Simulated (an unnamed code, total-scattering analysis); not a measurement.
**Worked example: from partials to totals in amorphous 20GeSe-80Sb2Se3 (mol %)**

A simulated model of amorphous 20GeSe-80Sb2Se3 (mol %) at 300 K, fixed volume (mean pressure 1.6 GPa), from ab initio molecular dynamics with the unnamed code (PBE, plane waves, PAW set soft_1, Langevin thermostat, no spin, fixed volume). The average runs over 2.97 ps of 66 atoms, so shells between rare elements are rough. Mean temperature 298 K, largest m.s.d. 0.27 Å², energy drift -3 meV an atom (last third less first, no steady trend), Langevin friction 10 ps⁻¹; the first quarter of the run is discarded. Preparation: atoms packed at random with minimum distances, then 2.3 ps at 1500 K, 2.4 ps at 930 K and 2.5 ps at 500 K with a cheaper basis and a friction of 10 ps⁻¹ (mean temperature of the first stage 1502 K), too short to forget the start in full. So short a stretch relaxes bonds and nearest shells but still remembers its start. It is rigid on the time of the run. Its Ge–Sb bonds (1.3 per Ge) come largely from the quick preparation; the real material is better ordered chemically. A cell quenched within picoseconds keeps more over- and under-coordinated atoms than a real glass or film, so this is a model of such a quench. Atom fractions Ge 0.0455, Sb 0.3636, Se 0.5909; masses Ge 72.630, Sb 121.760, Se 78.971 u; density 5.2769 g/cm³; coherent lengths Ge 8.185, Sb 5.57, Se 7.97 fm. Faber–Ziman partials at a few Q:

| Q (Å⁻¹) | S Sb–Se | S Se–Se | S Sb–Sb | S Ge–Se | S Ge–Sb | S Ge–Ge |
| --- | --- | --- | --- | --- | --- | --- |
| 2.30 | 1.396 | 1.559 | 1.092 | 0.956 | 1.461 | 0.318 |
| 3.30 | 1.221 | 1.134 | 1.163 | 1.511 | 1.655 | 0.605 |
| 4.80 | 1.127 | 0.982 | 1.074 | 0.835 | 1.192 | 0.718 |

The pair function g(GeSe), r in Å, every 0.06 Å up to its first minimum: 2.31 0.66, 2.37 3.02, 2.43 6.20, 2.49 4.52, 2.55 3.09, 2.61 2.42, 2.67 2.28, 2.73 1.35, 2.79 1.41, 2.85 0.85, 2.91 1.09, 2.97 0.42, 3.03 0.45, 3.09 0.53, 3.15 0.41.

**Tasks.** (a) The number density. (b) The neutron weights. (c) The neutron S(Q) at the listed Q. (d) The number of Se around Ge.

(a) The mean mass is 0.0455×72.630 + 0.3636×121.760 + 0.5909×78.971 = 94.241 u, so ρ₀ = 5.2769/(94.241 × 1.66054) = 0.03372 Å⁻³.

(b) ⟨b⟩ = 0.0455×8.185 + 0.3636×5.57 + 0.5909×7.97 = 7.107 fm. The weight of a pair is ci cj bi bj (2 − δij)/⟨b⟩²: Sb–Se 0.378, Se–Se 0.439, Sb–Sb 0.081, Ge–Se 0.069, Ge–Sb 0.030, Ge–Ge 0.003; they sum to 1.000.

(c) S = 1 + Σ w (Sij − 1). At 2.30 Å⁻¹: 1 + 0.150 + 0.245 + 0.007 − 0.003 + 0.014 − 0.002 = 1.411; Se–Se pushes up most. At 3.30 Å⁻¹: 1 + 0.083 + 0.059 + 0.013 + 0.035 + 0.020 − 0.001 = 1.209; Sb–Se pushes up most. At 4.80 Å⁻¹: 1 + 0.048 − 0.008 + 0.006 − 0.011 + 0.006 − 0.001 = 1.040; Sb–Se pushes up most; Ge–Se pulls down most.

(d) n = 4πρ₀ c(Se) Σ r² g Δr. The sum Σ r² g over the listed points is 192.0 Å², so n = 4π × 0.03372 × 0.5909 × 192.0 × 0.06 = 2.88; counting pairs in the frames up to 3.20 Å gives 2.87. By balance, each Se has n c(Ge)/c(Se) = 0.22 Ge.

Measured cost of this study's runs, whether or not they are used above (unnamed code, PBE, GeSb8Se13, 66 atoms, k-mesh 1×1×1), all on 1 × NVIDIA GB200 (shared by up to 3 runs) with 16 threads of Arm Neoverse V2, shared host:

| run | cutoff | wall time |
| --- | --- | --- |
| dynamics of 664 steps | 300 eV | 5 min |
| dynamics of 685 steps | 300 eV | 5.2 min |
| dynamics of 725 steps | 300 eV | 4.8 min |
| dynamics of 1500 steps | 420 eV | 15 min |
